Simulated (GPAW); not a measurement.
# Mo chain with one N atom in line: current against bias, fitted and tested on a withheld row

System: Mo chain with one N atom in line, 14 Mo and 1 N in the cell. Cell as run: a = 9.000, b = 9.000, c = 32.662 Å, angles 90.0, 90.0, 90.0°, 15 atoms. From the study “A Mo chain with one N atom in line: converging a transmission”.

Method: GPAW LCAO, PAW setups; Landauer transmission from Green's functions with principal layers (ASE), zero bias; GPAW LCAO, PAW setups; Landauer transmission from Green's functions with principal layers (ASE), zero bias (GPAW 26.7.0). Settings shared by all rows: DZP basis, LDA, grid spacing 0.18 Å, smearing width 0.1 eV, energies (-2, 2, 0.05) eV, broadening 0.0001 eV, 1×1×3 SCF mesh, 10 k-points along the leads, period 11.25 Å, temperature 500 K. The geometry was built from estimated bond lengths and not relaxed, so the numbers describe this model structure. The run had no spin polarisation, so a magnetic state, which chains and small molecules with open shells often have, wasn't tested. The currents use the zero-bias T(E) throughout, which holds only while the bias is small against the distance to the nearest feature.

Current through one cell, from the zero-bias transmission. not self-consistent under bias; the bias window is split evenly.

The table, with one value held back:

```
bias (V)  current (μA)
     0.1          21.9
     0.2          43.9
     0.5         109.3
       1             ?
     1.5         318.8
       2         418.3
```

Choose a law, fit it, and give the withheld current (bias = 1 V).

**Law.** With a transmission fixed at zero bias and a window split evenly, the current is odd in the bias: the first term is the conductance and the next ones follow the change of the transmission across the window. In symbols, I = c1 V + c3 V³ + c5 V⁵, with current in μA.

**Fit.** Least squares on 5 rows gives c1 = 219.524, c3 = -3.7669 and c5 = 0.29337.

```
bias (V)  computed     fit  computed − fit
     0.1      21.9   21.95           -0.05
     0.2      43.9   43.87            0.03
     0.5     109.3  109.30            0.00
     1.5     318.8  318.80            0.00
       2     418.3  418.30            0.00
```

In this fit the linear term is a conductance of 2.83 G₀ (G₀ = 77.48 μS).

**Prediction.** At bias = 1 V the law predicts 216.05 μA. The computed value is 216.0 μA, within one unit of its last digit of the prediction. The row lies between fitted rows, so this is an interpolation. The miss is of the size of the rounding of the printed values.

Run time: 4.4 min on 2 threads of Arm Neoverse V1, shared host (GPAW, transmission, LDA, LCAO, Mo14N, 15 atoms, k-mesh 1×1×3, basis dzp, transverse mesh 1×1).

[Logs are printed without paths, hosts, clocks, repeated set-up lines and the standing remarks that a program may print on its own settings, such as how far it seeks lower states.]

[Hosts, paths, dates, database ids (printed as entryN), source tags and the programs' standing remarks are cut or masked in the printed files.]
